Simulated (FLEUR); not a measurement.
# TiCo: which magnetic order is lowest, part 2 of 3

Aim: find out whether TiCo carries moments, and which collinear order costs least.

FLEUR MaX-R8.1; PBE; all-electron FLAPW, Dirac cores, scalar-relativistic bands.

So far, largest spin moment in the muffin-tin sphere (μB): step 2 (start 1: ferro +) 0.978.

**3. Run 2 (antiferro q=(1/2,1/2,1/2) +-)**

An opposed order shows whether neighbours prefer unlike signs.

The cell is doubled to 4 atoms to hold this order. The mesh is halved along the doubled vector, so that both cells sample the same points. The k list default-1 (kpts.xml, not shown) is a Γ-centred 5×10×10 mesh.

The input, inp.xml:

```
<?xml version="1.0" encoding="UTF-8" standalone="no"?>
<fleurInput fleurInputVersion="0.39">
   <comment>
      TiCo
   </comment>
   <calculationSetup>
      <cutoffs Kmax="3.6" Gmax="10.8" GmaxXC="10.8" numbands="0"/>
      <scfLoop itmax="90" minDistance="0.00002" maxIterBroyd="15" imix="Anderson" alpha="0.05" precondParam="0.0" spinf="2.0" sdNocoIR="T"/>
      <coreElectrons ctail="T" frcor="F" kcrel="0" coretail_lmax="0"/>
      <xcFunctional name="pbe" relativisticCorrections="F"/>
      <magnetism jspins="2"/>
      <soc l_soc="F" theta="0.0" phi="0.0" spav="F"/>
      <expertModes spex="0" secvar="F"/>
      <geometryOptimization l_f="F" forcealpha="1.0" forcemix="BFGS" epsdisp="0.00001" epsforce="0.00001"/>
      <ldaU l_linMix="F" mixParam="0.05" spinf="1.0"/>
   </calculationSetup>
   <cell>
      <bzIntegration valenceElectrons="58.0" mode="hist" fermiSmearingEnergy="0.00110248">
         <kPointListSelection listName="default-1"/>
         <xi:include xmlns:xi="http://www.w3.org/2001/XInclude" href="kpts.xml"> </xi:include>
      </bzIntegration>
      <xi:include xmlns:xi="http://www.w3.org/2001/XInclude" href="sym.xml"> </xi:include>
      <bulkLattice scale="1.0">
         <bravaisMatrix>
            <row-1>   11.2858638975163377     0.0000000000000000     0.0000000000000000</row-1>
            <row-2>    5.6429319487581688     5.6429319487581688     0.0000000000000000</row-2>
            <row-3>    5.6429319487581688     0.0000000000000000     5.6429319487581688</row-3>
         </bravaisMatrix>
      </bulkLattice>
   </cell>
   <atomSpecies>
      <species name="Titanium (Ti)" element="Ti" atomicNumber="22">
         <mtSphere radius="2.38" gridPoints="787" logIncrement="0.015"/>
         <atomicCutoffs lmax="8" lnonsphr="6"/>
         <electronConfig flipSpins="F">
            <coreConfig>(1s1/2) (2s1/2) (2p1/2) (2p3/2)</coreConfig>
            <valenceConfig>(3s1/2) (3p1/2) (3p3/2) (4s1/2) (3d3/2) (3d5/2)</valenceConfig>
            <stateOccupation state="(3d3/2)" spinUp="0.400000" spinDown="0.400000"/>
            <stateOccupation state="(3d5/2)" spinUp="0.600000" spinDown="0.600000"/>
         </electronConfig>
         <energyParameters s="4" p="4" d="3" f="4"/>
         <lo type="SCLO" l="0" n="3" eDeriv="0"/>
         <lo type="SCLO" l="1" n="3" eDeriv="0"/>
      </species>
      <species name="Cobalt (Co2.000" element="Co" atomicNumber="27">
         <mtSphere radius="2.38" gridPoints="787" logIncrement="0.016"/>
         <atomicCutoffs lmax="8" lnonsphr="6"/>
         <electronConfig flipSpins="F">
            <coreConfig>(1s1/2) (2s1/2) (2p1/2) (2p3/2)</coreConfig>
            <valenceConfig>(3s1/2) (3p1/2) (3p3/2) (4s1/2) (3d3/2) (3d5/2)</valenceConfig>
            <stateOccupation state="(3d3/2)" spinUp="1.5" spinDown="1.3"/>
            <stateOccupation state="(3d5/2)" spinUp="3.0" spinDown="1.2"/>
         </electronConfig>
         <energyParameters s="4" p="4" d="3" f="4"/>
         <lo type="SCLO" l="0" n="3" eDeriv="0"/>
         <lo type="SCLO" l="1" n="3" eDeriv="0"/>
      </species>
      <species name="Cobalt (Co-2.000" element="Co" atomicNumber="27">
         <mtSphere radius="2.38" gridPoints="787" logIncrement="0.016"/>
         <atomicCutoffs lmax="8" lnonsphr="6"/>
         <electronConfig flipSpins="F">
            <coreConfig>(1s1/2) (2s1/2) (2p1/2) (2p3/2)</coreConfig>
            <valenceConfig>(3s1/2) (3p1/2) (3p3/2) (4s1/2) (3d3/2) (3d5/2)</valenceConfig>
            <stateOccupation state="(3d3/2)" spinUp="1.3" spinDown="1.5"/>
            <stateOccupation state="(3d5/2)" spinUp="1.2" spinDown="3.0"/>
         </electronConfig>
         <energyParameters s="4" p="4" d="3" f="4"/>
         <lo type="SCLO" l="0" n="3" eDeriv="0"/>
         <lo type="SCLO" l="1" n="3" eDeriv="0"/>
      </species>
   </atomSpecies>
   <atomGroups>
      <atomGroup species="Titanium (Ti)">
         <relPos label="                   1">-1.000/4.000 .0000000000 .0000000000</relPos>
         <relPos label="                   2">1.000/4.000 .0000000000 .0000000000</relPos>
         <force calculate="T" relaxXYZ="TTT"/>
      </atomGroup>
      <atomGroup species="Cobalt (Co2.000">
         <relPos label="                   3">1.000/2.000 1.000/2.000 1.000/2.000</relPos>
         <force calculate="T" relaxXYZ="TTT"/>
      </atomGroup>
      <atomGroup species="Cobalt (Co-2.000">
         <relPos label="                   4">.0000000000 1.000/2.000 1.000/2.000</relPos>
         <force calculate="T" relaxXYZ="TTT"/>
      </atomGroup>
   </atomGroups>
   <output dos="F" band="F" slice="F">
      <bandDOS minEnergy="-.5*Htr" maxEnergy="0.5*Htr" sigma="0.015" storeEVData="T"/>
      <plotting iplot="0" polar="F">
         <plot TwoD="T" vec1="  1.0  0.0  0.0" vec2="  0.0  1.0  0.0" vec3="  0.0  0.0  1.0" zero="  0.0  0.0  0.0" file="plot"/>
      </plotting>
      <moessbauerParams electricFieldGradient="F" isomerShift="F" coreHyperfine="F" valenceHyperfine="F"/>
   </output>
</fleurInput>
```

The input, crystal.txt:

```
TiCo
&input film=F cartesian=F /
5.97222198000  0.00000000000  0.00000000000
2.98611099000  2.98611099000  0.00000000000
2.98611099000  0.00000000000  2.98611099000
1.8897261246
1.0 1.0 1.0

4
22 0.00000000000  0.00000000000  0.00000000000
22 0.50000000000  0.00000000000  0.00000000000
27 0.75000000000  0.50000000000  0.50000000000 : 2.000
27 0.25000000000  0.50000000000  0.50000000000 : -2.000

&kpt div1=5 div2=10 div3=10 gamma=T /
```

Launch:

```sh
$ OMP_NUM_THREADS=1 inpgen -f crystal.txt > inpgen.log  # inp.xml is then edited as shown
$ OMP_NUM_THREADS=1 mpirun -n 4 fleur_MPI > fleur.log
```

The program printed:

```text
[banner, memory and clock lines left out]
Welcome to FLEUR        (www.flapw.de)
      MaX-Release 8.1          (www.max-centre.eu)

 ========== k-point set info ==========
 Selected k-point list: default-1
 k-point list type: mesh
 0 x 0 x 0
 Number of k points: 64

 ------------Calculation Setup---------------------------
 Number of PE/node        :            4
 Number of OMP-threads    :            1
 k-points in parallel     :            4
 pe's per k-point         :            1
 No of k-point loops      :           16
 Eigenvalue solver        :       lapack
 Number of basis functions:          319
 Approximate size of matrices (H+S) per k-point:         0.002 GB
 Iteration:     1   Distance:      28.40640162 me/bohr^3
 Iteration:     2   Distance:      21.72660123 me/bohr^3
 Iteration:     3   Distance:      17.69534876 me/bohr^3
 Iteration:     4   Distance:      14.34636396 me/bohr^3
 Iteration:     5   Distance:      10.37434429 me/bohr^3
 Iteration:     6   Distance:       8.19395231 me/bohr^3
 Iteration:     7   Distance:       7.73623375 me/bohr^3
 Iteration:     8   Distance:       4.43465395 me/bohr^3
 Iteration:     9   Distance:       2.65381956 me/bohr^3
 Iteration:    10   Distance:       3.04051425 me/bohr^3
[... 15 iterations left out ...]
 Iteration:    26   Distance:       0.00080194 me/bohr^3
 Iteration:    27   Distance:       0.00007140 me/bohr^3
 Iteration:    28   Distance:       0.00015780 me/bohr^3
 Iteration:    29   Distance:       0.00011496 me/bohr^3
 Iteration:    30   Distance:       0.00011535 me/bohr^3
 Iteration:    31   Distance:       0.00011488 me/bohr^3
 Iteration:    32   Distance:       0.00004883 me/bohr^3
 Iteration:    33   Distance:       0.00002689 me/bohr^3
 Iteration:    34   Distance:       0.00002371 me/bohr^3
 Iteration:    35   Distance:       0.00000885 me/bohr^3

 ********************************************************************
 Run finished successfully
 Stop message:
   all done
 ********************************************************************

--- out.xml (last complete iteration) ---
<iteration numberForCurrentRun="   35" overallNumber="   35">
         [... left out ...]
         <bandgap value="0.0000009511" units="eV"/>
         <sumValenceSingleParticleEnergies value="-44.0811973771" units="Htr"/>
         <FermiEnergy value="0.3616631437" units="Htr"/>
         <valenceDensity>
            <mtCharges spin="1">
               <mtCharge atomType="1" total="5.1935958" s="1.1316153" p="3.1039016" d="0.9410404" f="0.0136717"/>
               <mtCharge atomType="2" total="8.4713791" s="1.2559058" p="3.2227770" d="3.9817140" f="0.0085671"/>
               <mtCharge atomType="3" total="7.8613896" s="1.2700992" p="3.2106142" d="3.3699647" f="0.0080720"/>
            </mtCharges>
            <mtCharges spin="2">
               <mtCharge atomType="1" total="5.1935958" s="1.1316153" p="3.1039016" d="0.9410404" f="0.0136717"/>
               <mtCharge atomType="2" total="7.8613896" s="1.2700992" p="3.2106142" d="3.3699647" f="0.0080720"/>
               <mtCharge atomType="3" total="8.4713791" s="1.2559058" p="3.2227770" d="3.9817140" f="0.0085671"/>
            </mtCharges>
            <spinDependentCharge spin="1" total="29.0000000" interstitial="2.2800397" mtSpheres="26.7199603"/>
            <spinDependentCharge spin="2" total="29.0000000" interstitial="2.2800397" mtSpheres="26.7199603"/>
            <totalCharge value="58.0000000000"/>
         </valenceDensity>
         [... left out ...]
         <magneticMomentsInMTSpheres units="muBohr">
            <globalMagMoment atomType="1" vec="0.00000   0.00000   0.00000"/>
            <localMagMoment atomType="1" vec="0.00000   0.00000   0.00000"/>
            <globalMagMoment atomType="2" vec="0.00000   0.00000   0.60999"/>
            <localMagMoment atomType="2" vec="0.00000   0.00000   0.60999"/>
            <globalMagMoment atomType="3" vec="0.00000   0.00000  -0.60999"/>
            <localMagMoment atomType="3" vec="0.00000   0.00000  -0.60999"/>
         </magneticMomentsInMTSpheres>
         [... left out ...]
         <totalEnergy value="    -4494.6435823006" units="Htr">
            <sumOfEigenvalues value="    -2598.1889781238">
               <coreElectrons value="-2554.1077807467"/>
               <valenceElectrons value="-44.0811973771"/>
            </sumOfEigenvalues>
            <densityCoulombPotentialIntegral value="-6886.1598731347"/>
            <densityEffectivePotentialIntegral value="-7150.5341186527"/>
            <chargeDenXCDenIntegral value="-203.7787537029"/>
            <FockExchangeEnergyValence value="0.0000000000"/>
            <FockExchangeEnergyCore value="0.0000000000"/>
         [... left out ...]
            <tkbTimesEntropy value="0.0005739528"/>
            <freeEnergy value="-4494.6441562533"/>
            <extrapolationTo0K value="-4494.6438692769"/>
         </totalEnergy>
         <densityConvergence units="me/bohr^3">
            <chargeDensity spin="1" distance="0.0000058524"/>
            <chargeDensity spin="2" distance="0.0000058581"/>
            <overallChargeDensity distance="0.0000088543"/>
            <spinDensity distance="0.0000076641"/>
         </densityConvergence>
      </iteration>
```

Elapsed: 75 s, on 4 MPI ranks of Arm Neoverse V1, shared host; peak memory 0.27 GiB; 5 min of CPU time.

Spin moment in the muffin-tin sphere by atom:

| atom | spin moment in the muffin-tin sphere (μB) |
| --- | --- |
| Ti1 | 0.000 |
| Ti2 | 0.000 |
| Co3 | 0.610 |
| Co4 | -0.610 |

This step gave:

* free energy: -122305.4982 eV
* program's band gap on this mesh (in a metal only a level spacing): 9.51e-7 eV
* magnetization: 0 μB
* final state: antiferromagnetic

It lies 39.8 meV a seeded atom over the first start, and its largest moment is 0.610 μB against 0.978 μB.

**4. Start 3: antiferro q=(0,1/2,1/2) +-**

Reversing part of the moments tests the sign of the couplings between them.

The cell is doubled to 4 atoms to hold this order. The mesh is halved along the doubled vector, so that both cells sample the same points. The k list default-1 (kpts.xml, not shown) is a Γ-centred 10×5×10 mesh.

inp.xml: that of step 3 with these lines changed.

```diff
@@ -24,5 +24,5 @@
          <bravaisMatrix>
-            <row-1>   11.2858638975163377     0.0000000000000000     0.0000000000000000</row-1>
-            <row-2>    5.6429319487581688     5.6429319487581688     0.0000000000000000</row-2>
-            <row-3>    5.6429319487581688     0.0000000000000000     5.6429319487581688</row-3>
+            <row-1>    5.6429319487581688     0.0000000000000000     0.0000000000000000</row-1>
+            <row-2>    0.0000000000000000    11.2858638975163377     0.0000000000000000</row-2>
+            <row-3>    0.0000000000000000     5.6429319487581688     5.6429319487581688</row-3>
          </bravaisMatrix>
@@ -73,4 +73,4 @@
       <atomGroup species="Titanium (Ti)">
-         <relPos label="                   1">-1.000/4.000 .0000000000 .0000000000</relPos>
-         <relPos label="                   2">1.000/4.000 .0000000000 .0000000000</relPos>
+         <relPos label="                   1">.0000000000 .0000000000 .0000000000</relPos>
+         <relPos label="                   2">.0000000000 1.000/2.000 .0000000000</relPos>
          <force calculate="T" relaxXYZ="TTT"/>
@@ -78,3 +78,3 @@
       <atomGroup species="Cobalt (Co2.000">
-         <relPos label="                   3">1.000/2.000 1.000/2.000 1.000/2.000</relPos>
+         <relPos label="                   3">1.000/2.000 .0000000000 1.000/2.000</relPos>
          <force calculate="T" relaxXYZ="TTT"/>
@@ -82,3 +82,3 @@
       <atomGroup species="Cobalt (Co-2.000">
-         <relPos label="                   4">.0000000000 1.000/2.000 1.000/2.000</relPos>
+         <relPos label="                   4">1.000/2.000 1.000/2.000 1.000/2.000</relPos>
          <force calculate="T" relaxXYZ="TTT"/>
```

The input, crystal.txt:

```
TiCo
&input film=F cartesian=F /
2.98611099000  0.00000000000  0.00000000000
0.00000000000  5.97222198000  0.00000000000
0.00000000000  2.98611099000  2.98611099000
1.8897261246
1.0 1.0 1.0

4
22 0.00000000000  0.00000000000  0.00000000000
22 0.00000000000  0.50000000000  0.00000000000
27 0.50000000000  0.00000000000  0.50000000000 : 2.000
27 0.50000000000  0.50000000000  0.50000000000 : -2.000

&kpt div1=10 div2=5 div3=10 gamma=T /
```

The program printed:

```text
[banner, memory and clock lines left out]
Welcome to FLEUR        (www.flapw.de)
      MaX-Release 8.1          (www.max-centre.eu)

 ========== k-point set info ==========
 Selected k-point list: default-1
 k-point list type: mesh
 10 x 5 x 10
 Number of k points: 108

 [... set-up left out ...]
 Iteration:     1   Distance:      28.82301387 me/bohr^3
 Iteration:     2   Distance:      21.65216349 me/bohr^3
 Iteration:     3   Distance:      17.85394619 me/bohr^3
 Iteration:     4   Distance:      14.02538004 me/bohr^3
 Iteration:     5   Distance:       7.64582565 me/bohr^3
[...]
<sumOfEigenvalues value="    -2598.2267046744">
               <coreElectrons value="-2554.1191732034"/>
               <valenceElectrons value="-44.1075314710"/>
            </sumOfEigenvalues>
         [... left out ...]
            <freeEnergy value="-4494.6442042592"/>
            <extrapolationTo0K value="-4494.6439243201"/>
         </totalEnergy>
         <densityConvergence units="me/bohr^3">
            <chargeDensity spin="1" distance="0.0000045632"/>
            <chargeDensity spin="2" distance="0.0000045581"/>
            <overallChargeDensity distance="0.0000068142"/>
            <spinDensity distance="0.0000060634"/>
         </densityConvergence>
      </iteration>
```

The job ended after 1.9 min (4 MPI ranks; peak memory 0.31 GiB; 7.4 min of CPU time).

Spin moment in the muffin-tin sphere by atom:

| atom | spin moment in the muffin-tin sphere (μB) |
| --- | --- |
| Ti1 | 0.000 |
| Ti2 | 0.000 |
| Co3 | 0.715 |
| Co4 | -0.715 |

Numbers from this step:

| Property | Result |
| --- | --- |
| free energy | -122305.4995 eV |
| program's band gap on this mesh (in a metal only a level spacing) | 0 eV |
| magnetization | 0 μB |
| final state | antiferromagnetic |

It lies 39.2 meV a seeded atom over the first start, and its largest moment is 0.715 μB against 0.978 μB.

**5. Start 4: antiferro q=(0,0,1/2) +-**

An opposed order shows whether neighbours prefer unlike signs.

The cell is doubled to 4 atoms to hold this order. The mesh is halved along the doubled vector, so that both cells sample the same points. The k list default-1 (kpts.xml, not shown) is a Γ-centred 10×10×5 mesh.

inp.xml: that of step 4 with these lines changed.

```diff
@@ -25,4 +25,4 @@
             <row-1>    5.6429319487581688     0.0000000000000000     0.0000000000000000</row-1>
-            <row-2>    0.0000000000000000    11.2858638975163377     0.0000000000000000</row-2>
-            <row-3>    0.0000000000000000     5.6429319487581688     5.6429319487581688</row-3>
+            <row-2>    0.0000000000000000     5.6429319487581688     0.0000000000000000</row-2>
+            <row-3>    0.0000000000000000     0.0000000000000000    11.2858638975163377</row-3>
          </bravaisMatrix>
@@ -73,4 +73,4 @@
       <atomGroup species="Titanium (Ti)">
-         <relPos label="                   1">.0000000000 .0000000000 .0000000000</relPos>
-         <relPos label="                   2">.0000000000 1.000/2.000 .0000000000</relPos>
+         <relPos label="                   1">.0000000000 .0000000000 -1.000/4.000</relPos>
+         <relPos label="                   2">.0000000000 .0000000000 1.000/4.000</relPos>
          <force calculate="T" relaxXYZ="TTT"/>
@@ -78,3 +78,3 @@
       <atomGroup species="Cobalt (Co2.000">
-         <relPos label="                   3">1.000/2.000 .0000000000 1.000/2.000</relPos>
+         <relPos label="                   3">1.000/2.000 1.000/2.000 .0000000000</relPos>
          <force calculate="T" relaxXYZ="TTT"/>
```

The input, crystal.txt:

```
TiCo
&input film=F cartesian=F /
2.98611099000  0.00000000000  0.00000000000
0.00000000000  2.98611099000  0.00000000000
0.00000000000  0.00000000000  5.97222198000
1.8897261246
1.0 1.0 1.0

4
22 0.00000000000  0.00000000000  0.00000000000
22 0.00000000000  0.00000000000  0.50000000000
27 0.50000000000  0.50000000000  0.25000000000 : 2.000
27 0.50000000000  0.50000000000  0.75000000000 : -2.000

&kpt div1=10 div2=10 div3=5 gamma=T /
```

The program printed:

```text
[banner, memory and clock lines left out]
Welcome to FLEUR        (www.flapw.de)
      MaX-Release 8.1          (www.max-centre.eu)

 ========== k-point set info ==========
 Selected k-point list: default-1
 k-point list type: mesh
 0 x 0 x 0
 Number of k points: 64

 [... set-up left out ...]
 Iteration:     1   Distance:      28.47282398 me/bohr^3
 Iteration:     2   Distance:      21.05280062 me/bohr^3
 Iteration:     3   Distance:      17.74619335 me/bohr^3
 Iteration:     4   Distance:      13.57921011 me/bohr^3
 Iteration:     5   Distance:       7.59434289 me/bohr^3
[...]
<sumOfEigenvalues value="    -2598.2775662699">
               <coreElectrons value="-2554.1376837448"/>
               <valenceElectrons value="-44.1398825252"/>
            </sumOfEigenvalues>
         [... left out ...]
            <freeEnergy value="-4494.6445122142"/>
            <extrapolationTo0K value="-4494.6442726688"/>
         </totalEnergy>
         <densityConvergence units="me/bohr^3">
            <chargeDensity spin="1" distance="0.0000040151"/>
            <chargeDensity spin="2" distance="0.0000036405"/>
            <overallChargeDensity distance="0.0000050637"/>
            <spinDensity distance="0.0000057539"/>
         </densityConvergence>
      </iteration>
```

The job ended after 60 s (4 MPI ranks; peak memory 0.27 GiB; 4 min of CPU time).

This step gave:

```yaml
free_energy: -122305.5079 eV
program_s_band_gap_on_this_mesh_in_a_metal_only_a_level_spacing: 0.01981 eV
magnetization: 0 μB
final_state: antiferromagnetic
largest_moment: 0.8008 μB
```

It lies 35.0 meV a seeded atom over the first start, and its largest moment is 0.801 μB against 0.978 μB.

[end of part 2 of 3]

[Logs and program files are shortened in this print: banners, set-up blocks, solver, clock and traceback lines can be left out without a mark of their own.]

[Logs are printed without paths, hosts, clocks, repeated set-up lines and the standing remarks that a program may print on its own settings, such as how far it seeks lower states.]

[Hosts, paths, dates, database ids (printed as entryN), source tags and the programs' standing remarks are cut or masked in the printed files.]

[Where a cell is said to come from a database of computed structures, the database is the Materials Project.]
